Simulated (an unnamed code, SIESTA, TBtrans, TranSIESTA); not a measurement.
# Transport through two Au(100) faces with their outer planes 3.9 Å apart, part 2 of 4

A study of how the conductance of two Au(100) faces with their outer planes 3.9 Å apart changes with the level of theory. The current runs along the third cell vector; the first and last atoms are layers of the leads.

SIESTA 5.4.2, TranSIESTA 5.4.2, TBtrans 5.4.2 and the unnamed code; PBE, numerical atomic orbitals (DZP), PseudoDojo norm-conserving files converted to PSML; other levels are named step by step (the session's first sound run).

So far. Step 2 (Bulk run of the lead): SIESTA lists orbital radii in bohr. The longest on the lead's atoms, 6.13 bohr, is 3.24 Å, so two such orbitals overlap up to 6.49 Å; the nearest atoms of layers two apart are 10.63 Å apart. The projectors of the pseudopotentials let the Hamiltonian reach a little farther than the overlap. Step 3 (Self-consistent junction, 0 V, case PBE, DZP): The open region is not held to a fixed charge; it ends 0.0012 electron over neutrality, which is small.

## 4. Transmission at zero bias, case PBE, DZP

This step: PBE, numerical atomic orbitals (DZP), PseudoDojo norm-conserving files converted to PSML; open system by non-equilibrium Green functions (TBtrans 5.4.2).

With the Hamiltonian fixed, the transmission follows on an energy grid along the real axis; no further self-consistency is needed.

Input file TBT.fdf:

```
TS.Voltage 0 eV
%block TBT.k
  18 0 0 0.0
  0 18 0 0.0
  0 0 1 0.0
%endblock TBT.k
%block TBT.Contour.line
  from -1.02 eV to 1.02 eV
  delta 0.04 eV
  method mid-rule
%endblock TBT.Contour.line
TBT.T.Bulk true
TBT.DOS.Gf true
TBT.T.Eig 0
TBT.Elecs.Eta 0.0001 eV
%include DEV.fdf
```

The run is started by

```console
$ OMP_NUM_THREADS=1 mpirun -n 4 tbtrans TBT.fdf > dzp.tbt0.out
```

Numbers of over 12 decimals in the logs are rounded to 6 here.

The program printed:

```text
[set-up: chosen lines alone; mixer, timer, moment and ruler lines and repeats of a warning are left out throughout]
                           *  WELCOME TO TBtrans  *
reinit: Reading from file TBT.fdf
reinit: System Label: DEV
tbt: Number of transport k-points = 164
tbt: Electronic temperature (reference)             =  300.0000 K
tbt: No applied bias
tbt:           >> Electrodes <<
tbt: >> Left
tbt:   Chemical shift                               =    0.000000 eV
tbt:   Electronic temperature                       =  300.000000 K
tbt:   Electrode self-energy imaginary Eta          =  0.1000E-03 eV
tbt: >> Right
tbt:   Chemical shift                               =    0.000000 eV
tbt:   Electronic temperature                       =  300.000000 K
tbt:   Electrode self-energy imaginary Eta          =  0.1000E-03 eV
ts:              >> TBtrans contour <<
 Left principal cell is perfect!
 Right principal cell is perfect!
Region (4): [A]-device
  [ 5 -- 8 ]
  [ 1 -- 4 ]
  [ 5 -- 6 ]
  [ 9 -- 12 ]
  [ 7 -- 8 ]
Region (3): [TRI] device region
tbt: Estimated file size of DEV.TBT.nc: 7.379 MB
[...]
Currents (ensure entire Fermi function window):
Left -> Right, V [V] / I [A]:  0.00000     V /  0.00000     A
Left -> Right, V [V] / P [W]:  0.00000     V /  0.00000     W
```

This step gave:

```
transmission at the Fermi level : 0.2529
open channels of the lead       : 0.9287
conductance                     : 0.2530 G₀
conductance per area            : 2.25e14 S/m²
thermopower                     : -1.926 μV/K
```

One spin. The transmission by energy, zero at the Fermi level:

```
energy (eV)  transmission
     -1.000         0.201
     -0.960         0.199
     -0.880         0.202
     -0.840         0.203
     -0.800         0.205
     -0.720         0.210
     -0.680         0.212
     -0.640         0.214
     -0.560         0.219
     -0.520         0.221
     -0.440         0.226
     -0.400         0.228
     -0.360         0.230
     -0.280         0.235
     -0.240         0.238
     -0.200         0.240
     -0.120         0.245
     -0.080         0.248
     -0.040         0.250
      0.000         0.253
      0.040         0.256
      0.080         0.258
      0.120         0.261
      0.200         0.267
      0.240         0.270
      0.280         0.273
      0.360         0.279
      0.400         0.281
      0.440         0.284
      0.520         0.289
      0.560         0.292
      0.640         0.296
      0.680         0.298
      0.720         0.300
      0.800         0.303
      0.840         0.306
      0.880         0.310
      0.960         0.316
      1.000         0.319
```

At the mean Fermi level; k in fractions of b1, b2. Transmission by k, the first 40 of 164 rows:

```
      k1       k2    weight         t
 -0.4444        0  0.006173    0.2345
 -0.3889        0  0.006173    0.2864
 -0.3333        0  0.006173    0.3322
 -0.2778        0  0.006173    0.3904
 -0.2222        0  0.006173    0.4651
 -0.1667        0  0.006173    0.5593
 -0.1111        0  0.006173    0.6694
-0.05556        0  0.006173    0.7713
       0        0  0.003086    0.8155
     0.5        0  0.003086  5.00e-10
 -0.4444  0.05556  0.006173    0.2185
 -0.3889  0.05556  0.006173     0.274
 -0.3333  0.05556  0.006173    0.3189
 -0.2778  0.05556  0.006173    0.3742
 -0.2222  0.05556  0.006173    0.4442
 -0.1667  0.05556  0.006173    0.5319
 -0.1111  0.05556  0.006173    0.6345
-0.05556  0.05556  0.006173    0.7298
       0  0.05556  0.006173    0.7713
 0.05556  0.05556  0.006173    0.7298
  0.1111  0.05556  0.006173    0.6345
  0.1667  0.05556  0.006173    0.5319
  0.2222  0.05556  0.006173    0.4442
  0.2778  0.05556  0.006173    0.3742
  0.3333  0.05556  0.006173    0.3189
  0.3889  0.05556  0.006173     0.274
  0.4444  0.05556  0.006173    0.2185
     0.5  0.05556  0.006173  2.03e-10
 -0.4444   0.1111  0.006173    0.1799
 -0.3889   0.1111  0.006173    0.2434
 -0.3333   0.1111  0.006173    0.2855
 -0.2778   0.1111  0.006173    0.3338
 -0.2222   0.1111  0.006173    0.3932
 -0.1667   0.1111  0.006173    0.4671
 -0.1111   0.1111  0.006173    0.5538
-0.05556   0.1111  0.006173    0.6345
       0   0.1111  0.006173    0.6694
 0.05556   0.1111  0.006173    0.6345
  0.1111   0.1111  0.006173    0.5538
  0.1667   0.1111  0.006173    0.4671
```

Mulliken DOS an atom, one spin over height of the atomic layer and energy from the Fermi level.

Ten even steps from '_' (0.120 states/eV) to '@' (0.188 states/eV), each cell a mean:
```
::----::
::----::
========
::----::
::----::
__----__
__----__
..====..
..====..
..====..
..----..
..----..
__----__
__::::__
@@::::@@
__----__
__====__
__====__
..++++..
::****::
==####==
##%%%%##
```
Columns: height of the atomic layer (Å) from 9.38 to 17.5 (not evenly spaced); rows upwards: energy from the Fermi level (eV) from -1 to 1.

One spin. Table of open channels of the lead by energy, zero at the Fermi level:

energy (eV), open channels of the lead and a bar from the least value:
```
   -1.000       0.78 
   -0.960       0.78 
   -0.880       0.81 ###
   -0.840       0.81 ###
   -0.800       0.83 ######
   -0.720       0.83 ######
   -0.680       0.83 ######
   -0.640       0.87 ##########
   -0.560       0.87 ###########
   -0.520       0.87 ###########
   -0.440       0.87 ###########
   -0.400       0.87 ###########
   -0.360       0.87 ##########
   -0.280       0.88 ############
   -0.240       0.90 ###############
   -0.200       0.90 ###############
   -0.120       0.93 ##################
   -0.080       0.93 ##################
   -0.040       0.93 ##################
    0.000       0.93 ##################
    0.040       0.93 ##################
    0.080       0.95 #####################
    0.120       0.95 #####################
    0.200       0.95 #####################
    0.240       0.95 #####################
    0.280       0.98 ########################
    0.360       0.99 ##########################
    0.400       0.99 #########################
    0.440       0.97 #######################
    0.520       0.98 ########################
    0.560       1.03 ##############################
    0.640       1.03 ##############################
    0.680       1.03 ##############################
    0.720       1.03 ##############################
    0.800       0.98 ########################
    0.840       1.00 ###########################
    0.880       1.03 ##############################
    0.960       1.03 ##############################
    1.000       1.03 ##############################
```

One spin; device region. Table of density of states, device by energy, zero at the Fermi level; read off at these points:

```
energy (eV)  density of states, device (states/eV)
     -1.000                                  0.723
     -0.960                                  0.683
     -0.880                                  0.634
     -0.840                                  0.610
     -0.800                                  0.600
     -0.720                                  0.572
     -0.680                                  0.559
     -0.640                                  0.551
     -0.560                                  0.547
     -0.520                                  0.543
     -0.440                                  0.538
     -0.400                                  0.538
     -0.360                                  0.531
     -0.320                                  0.841
     -0.280                                  0.492
     -0.240                                  0.523
     -0.200                                  0.531
     -0.120                                  0.540
     -0.080                                  0.547
     -0.040                                  0.548
      0.000                                  0.548
      0.040                                  0.548
      0.080                                  0.559
      0.120                                  0.563
      0.200                                  0.566
      0.240                                  0.569
      0.280                                  0.567
      0.360                                  0.563
      0.400                                  0.551
      0.440                                  0.527
      0.520                                  0.536
      0.560                                  0.556
      0.640                                  0.563
      0.680                                  0.560
      0.720                                  0.564
      0.760                                  0.678
      0.800                                  0.539
      0.840                                  0.542
      0.880                                  0.550
      0.960                                  0.561
      1.000                                  0.563
```

The conductance is 0.253 G0. The thermopower is negative, since T(E) rises through the Fermi level. By hand: With G0 = 2e²/h = 77.48 µS, G = 0.253 × 77.48 µS = 19.6 µS, a resistance of 51.0 kΩ a cell. Mott's formula S = −(π²k²T/3e) d ln T/dE has the factor 7.33 µV/K × eV at 300 K; T(−0.05 eV) = 0.2497 and T(+0.05 eV) = 0.2563 give a slope of 0.262 per eV and S ≈ -1.92 µV/K, against -1.93 from the full integral. Per area that is a resistance of 0.00444 Ω µm², or 3.23 fΩ m² once the contact resistance of the lead's 0.9309 channels (thermal mean) is taken off.

## 5. The same cell by plane waves

This step: PBE, plane waves with PAW; transmission by layers (unnamed code).

Plane waves have no basis tied to the atoms, so this run checks the orbital bases from outside. It uses PAW potentials and a periodic cell whose end atoms stand for the leads. Level: PBE, plane waves with PAW; transmission by layers.

Input file input.yaml:

```yaml
crystal:
  lattice:
    - [2.9486352775, 0.0, 0.0]
    - [0.0, 2.9486352775, 0.0]
    - [0.0, 0.0, 26.835]
  atoms:
    - { symbol: Au, position: [0.0, 0.0, 0.0388485187] }
    - { symbol: Au, position: [0.5, 0.5, 0.1165455562] }
    - { symbol: Au, position: [0.0, 0.0, 0.1942425936] }
    - { symbol: Au, position: [0.5, 0.5, 0.2719396311] }
    - { symbol: Au, position: [0.0, 0.0, 0.3496366685] }
    - { symbol: Au, position: [0.5, 0.5, 0.427333706] }
    - { symbol: Au, position: [0.0, 0.0, 0.572666294] }
    - { symbol: Au, position: [0.5, 0.5, 0.6503633315] }
    - { symbol: Au, position: [0.0, 0.0, 0.7280603689] }
    - { symbol: Au, position: [0.5, 0.5, 0.8057574064] }
    - { symbol: Au, position: [0.0, 0.0, 0.8834544438] }
    - { symbol: Au, position: [0.5, 0.5, 0.9611514813] }
kpoints:
  mp_grid: { grid: [10, 10, 1] }
hamiltonian:
  xc: pbe
scf:
  occupations: { method: fermi_dirac, width: 0.05 }
output:
  transmission: { leads: [[0, 2]], e_range: [-1.0, 1.0], de: 0.04, kmesh: [18, 18] }
  write_potential: true
  write_density: true
  volumetric_format: npy
```

The run is started by

```console
$ dft run input.yaml --threads 4 --pin off --max-ram 8192MiB --backend cpu --events-out ev --progress --plain --runs-dir out
```

The program printed:

```text
Engine: dft, aarch64-unknown-linux-gnu
Pseudopotentials: kind: paw
Pseudopotential: Au, paw, valence charge 19, recommended cutoff 420 eV (normal), Au.paw
Functional definition: PBE
  parameter kappa = 0.804
  parameter beta = 0.066725
  exchange = pbe_x(kappa = kappa, mu = beta*pi^2/3)
  correlation = pbe_c(beta = beta)
Crystal: 12 atoms, lattice volume = 233.316 Å³
Basis set: ecut = 420 eV, 4429 PW (Γ)
Bands: 137, of which v1, the nominal top of the filled ones, is band 114 counted from 1 (113 counted from 0)
Symmetry: 16 space group operations
Space group: P4/nmm (ITA 129), of the structure as read, at distance tolerance 6.2e-5 Å
k-points: 21 of 100
Non-local potential: Au, projectors of the file, l = 0: 3, l = 1: 2, l = 2: 2, l = 3: 1
PAW form: soft (Blöchl's): semilocal exchange-correlation on the pseudo side does not see the compensation charge
PAW one-centre angular grid: Au, 590 points (default); XC on 64 Gauss nodes
Initial density: superposition of atomic densities (neutral atoms: chi_scale 0, normalization atom), corrected by the library's trained network
Initial wavefunctions: pseudopotential atomic-orbital guess
Functional: x = pbe(κ = 0.804, μ = 0.219515), c = pbe(β = 0.066725)
SCF iter   1: F=—  HF=-157791.041869 eV  |F-HF|=—  |Δ(HF+E_count)|=         —  Δρ=3.37e-3  dr2=1.60e0  ethr=1.77e-3  ⟨swp⟩=4.7  Hψ=8974  notcnv=0  defer=184
preconditioner: auto → LDOS  [metal: Δε(μ)=0.073 eV  Ē_g=9.763 eV  σ=0.050 eV  W_gap=0.33  n_scr=82 (ndim 8)  ℏωp=27.9 eV  f_vac=0.048  D(μ)=4.40/eV (n_scr^D=14)  β→1.0]
SCF iter   2: F=—  HF=-157791.019087 eV  |F-HF|=—  |Δ(HF+E_count)|=   2.28e-2  Δρ=1.82e-3  dr2=2.43e-2  ethr=7.01e-4  ⟨swp⟩=1.3  Hψ=3337  notcnv=0  defer=226
SCF iter   3: F=—  HF=-157791.015013 eV  |F-HF|=—  |Δ(HF+E_count)|=   4.07e-3  Δρ=7.93e-4  dr2=6.73e-3  ethr=1.06e-5  ⟨swp⟩=2.0  Hψ=4201  notcnv=0  defer=264
SCF iter   4: F=—  HF=-157791.014098 eV  |F-HF|=—  |Δ(HF+E_count)|=   9.16e-4  Δρ=2.34e-4  dr2=1.14e-3  ethr=2.95e-6  ⟨swp⟩=2.0  Hψ=3684  notcnv=0  defer=264
SCF iter   5: F=—  HF=-157791.014035 eV  |F-HF|=—  |Δ(HF+E_count)|=   6.30e-5  Δρ=5.46e-5  dr2=6.80e-5  ethr=4.98e-7  ⟨swp⟩=1.3  Hψ=2578  notcnv=0  defer=264
SCF iter   6: F=—  HF=-157791.013714 eV  |F-HF|=—  |Δ(HF+E_count)|=   3.20e-4  Δρ=1.59e-5  dr2=1.26e-6  ethr=2.98e-8  ⟨swp⟩=2.0  Hψ=2827  notcnv=0  defer=264
SCF iter   7: F=-157791.013715 eV  HF=-157791.013715 eV  |F-HF|=2.21e-8  |Δ(HF+E_count)|=   1.10e-7  Δρ=4.79e-6  dr2=6.25e-8  ethr=4.39e-11  ⟨swp⟩=10.5  Hψ=12017  notcnv=0
SCF 1 converged in 7 iterations: F = -157791.013715 eV  dr2 = 6.25e-8
  greatest PAW one-centre occupation: 1.000 electrons in one spin orbital (limit 2), on the Au atom at site 8 (counted from 0), in its partial waves of l = 0
transmission: 237 of 2365 steps passed
transmission: 473 of 2365 steps passed
[...]
transmission: 2365 of 2365 steps passed
SCF converged after 7 iterations
Free energy (F): -157791.013715 eV
Harris-Foulkes:  -157791.013715 eV  (|F-HF|=2.21e-8)
Internal energy: -157790.980522 eV  (E = F + TS)
E sigma→0 (E₀):  -157790.997118 eV
Entropy (-TS):   -0.033193 eV (-2.766 meV/atom)
Fermi energy:    17.310876 eV
--- Per-component energies (eV) ---
  E_band       = -3158.070926
  E_kinetic    = 7246.056158
  E_local      = -33457.886573  (includes V_loc(G=0)·N_el)
  E_nonlocal   = 893.786491
  E_hartree    = 14896.753265
  E_xc         = -2728.466352
  E_vxc        = -3292.143090  (∫ρ·V_xc dr)
  E_paw        = -116482.106813  (= ΣΔE_a)
  E_vpaw       = -4341.397229  (= ΣTr[D̂ρ^β])
  E_aug_tail   = 0.016530  (compensation charges beyond the density's cutoff)
  E_ewald      = -28159.133229
  E_smearing   = -0.033193  (= −TS)
  E_closure    = 0.000000  (closes the sum)
  Σ components = -157791.013715   (vs F -157791.013715, Δ=0.00e0)
--- Band table (eV; the first three rows and the last of 21) ---
  k-point 0: bands = [... 110 lower, 15.3643, 15.4397, 15.4421, 15.5504, 15.5504, 15.6573, 15.6573, 16.3572, ... 19 higher]
  k-point 1: bands = [... 110 lower, 15.3357, 15.3723, 15.4972, 15.5199, 15.5893, 15.6225, 15.7524, 17.1019, ... 19 higher]
  k-point 2: bands = [... 110 lower, 15.3803, 15.4573, 15.4699, 15.5341, 15.5431, 16.2347, 16.6926, 18.1717, ... 19 higher]
  k-point 20: bands = [... 110 lower, 19.3398, 19.3398, 20.0248, 20.0248, 21.0221, 21.0221, 21.7710, 21.7710, ... 19 higher]
--- Transmission ---
  basis      : 69 plane waves across, 43 finite elements along
  points     : 55, standing for a mesh of 18 x 18
  energies   : 51 from -1.000000 to 1.000000 eV about the Fermi level, 0.040000 eV apart; the leads are filled to 0.000000 eV, and channels, transmission and decay are at 0.000000 eV
  crystal 0  : Au2, at the sites [0, 2], period 4.1700 Å, over 25.02 Å; its Hamiltonian steps by up to 13.3 meV
    offset         : up to 0.0000 Å between an atom of the period and one for which it stands
    channels       : 9.290123e-1 a spin
    conductance    : none, the energies end too early or step too widely for 300 K: set another output.transmission.e_range or a lower de, or, where they end at an eighth of basis.ecutwfc, a higher one
    slowest decay  : 0.0520 /Å at (0.5000, 0.2222)
  junction   : crystal 0 to crystal 0, 0.70 to 23.36 Å
    transmission   : 2.260808e-1 a spin
    conductance    : none, the energies end too early or step too widely for 300 K: set another output.transmission.e_range or a lower de, or, where they end at an eighth of basis.ecutwfc, a higher one
```

It took 65 s on 4 threads; peak memory 1.1 GiB; 3.9 min of CPU time.

Numbers from this step:

```yaml
free_energy: -157791.0137 eV
transmission_at_the_fermi_level: 0.2261
```

One spin. Table of transmission by energy, zero at the Fermi level:

```
energy (eV)  transmission
     -1.000         0.196
     -0.920         0.189
     -0.880         0.186
     -0.800         0.186
     -0.720         0.192
     -0.640         0.193
     -0.600         0.195
     -0.520         0.199
     -0.440         0.203
     -0.360         0.207
     -0.320         0.209
     -0.240         0.213
     -0.160         0.217
     -0.120         0.219
     -0.040         0.224
      0.000         0.226
      0.040         0.228
      0.120         0.233
      0.160         0.235
      0.240         0.240
      0.320         0.245
      0.360         0.248
      0.440         0.253
      0.520         0.257
      0.600         0.261
      0.640         0.262
      0.720         0.266
      0.800         0.269
      0.880         0.274
      0.920         0.277
      1.000         0.282
```

One spin. Table of open channels of the lead by energy, zero at the Fermi level:

```
energy (eV)  open channels of the lead
     -1.000                      0.756
     -0.960                      0.781
     -0.880                      0.806
     -0.840                      0.830
     -0.800                      0.830
     -0.720                      0.830
     -0.680                      0.867
     -0.640                      0.867
     -0.560                      0.867
     -0.520                      0.867
     -0.440                      0.867
     -0.400                      0.867
     -0.360                      0.892
     -0.280                      0.880
     -0.240                      0.904
     -0.200                      0.904
     -0.120                      0.929
     -0.080                      0.929
     -0.040                      0.929
      0.000                      0.929
      0.040                      0.954
      0.080                      0.954
      0.120                      0.954
      0.200                      0.954
      0.240                      0.991
      0.280                      0.991
      0.360                      0.991
      0.400                      0.991
      0.440                      0.966
      0.520                       1.00
      0.560                       1.03
      0.640                       1.03
      0.680                       1.03
      0.720                       1.03
      0.800                       1.00
      0.840                       1.00
      0.880                       1.03
      0.960                       1.03
      1.000                       1.03
```

The transmission at the Fermi level is 0.226.

The transmission at the Fermi level comes to 0.226.

(Part 2 of 4 ends here.)

[Logs are printed without paths, hosts, clocks, repeated set-up lines and the standing remarks that a program may print on its own settings, such as how far it seeks lower states.]

[Hosts, paths, dates, database ids (printed as entryN), source tags and the programs' standing remarks are cut or masked in the printed files.]

[The hand estimate by Mott's formula is printed only where it lies within 25 % of the full integral.]
